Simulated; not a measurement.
Computed results, one entry a study.

3-layer 1T-HfS2 (AB) in a perpendicular field. The cell holds 9 atoms: 6 S and 3 Hf. Its edges and angles: a = 3.613 Å, b = 3.613 Å, c = 33.150 Å, α = 90.0°, β = 90.0°, γ = 120.0°. Regions: layer 1: 1T-HfS2, 3 atoms (2 S and 1 Hf); layer 2: 1T-HfS2, 3 atoms (2 S and 1 Hf); layer 3: 1T-HfS2, 3 atoms (2 S and 1 Hf). Vacuum lies along c. The calculation used plane-wave DFT, PBE-D3(BJ), built-in PAW (and 1 further level or step), with cutoff 420 eV, 18×18×1 k-mesh, Fermi-Dirac occupations, smearing width 0.02585 eV, 3 layers, stack 3-layer 1T-HfS2 (AB), PAW set soft 2 in one of its runs. The gap without field is 1.01 eV and the ionisation energy, upper face is 6.31 eV. The electron affinity, upper face is 5.30 eV and the equivalent conductor thickness, atoms held is 14.5 Å. It took 12 runs, 17 min in all on 4 threads of Arm Neoverse V1, shared host (the runs of this entry). The induced dipole equals that of a perfect conductor 14.49 Å thick, while the outer atoms lie 15.15 Å apart; an out-of-plane ε follows only once a thickness t is chosen, by 1 − 1/ε = 14.49 Å / t. The gap goes from 1.01 eV to 0.22 eV at -0.4 V/Å. The program's warnings: xc potential rough in thin density. Semilocal functionals give gaps that are too small, and excitons are not included. Spin-orbit coupling is left out, which matters for the bands of elements this heavy.

```xyz
9
Lattice="3.6126 0.0000 0.0000 -1.8063 3.1286 0.0000 0.0000 0.0000 33.1499" Properties=species:S:1:pos:R:3
S     1.8063    1.0429    9.0000
Hf    0.0000    0.0000   10.4573
S     0.0000    2.0857   11.9110
S     0.0000    0.0000   14.9242
Hf    0.0000    2.0857   16.3778
S     1.8063    1.0429   17.8305
S     1.8063    1.0429   21.2384
Hf    0.0000    0.0000   22.6919
S     0.0000    2.0857   24.1499
```

[Logs are printed without paths, hosts, clocks, repeated set-up lines and the standing remarks that a program may print on its own settings, such as how far it seeks lower states.]

[Hosts, paths, dates, database ids (printed as entryN), source tags and the programs' standing remarks are cut or masked in the printed files.]

[Maps of the electrostatic potential energy from the program leave out the sawtooth potential of an applied field or a dipole correction, so their vacuum need not be flat; planar profiles and work functions include it.]
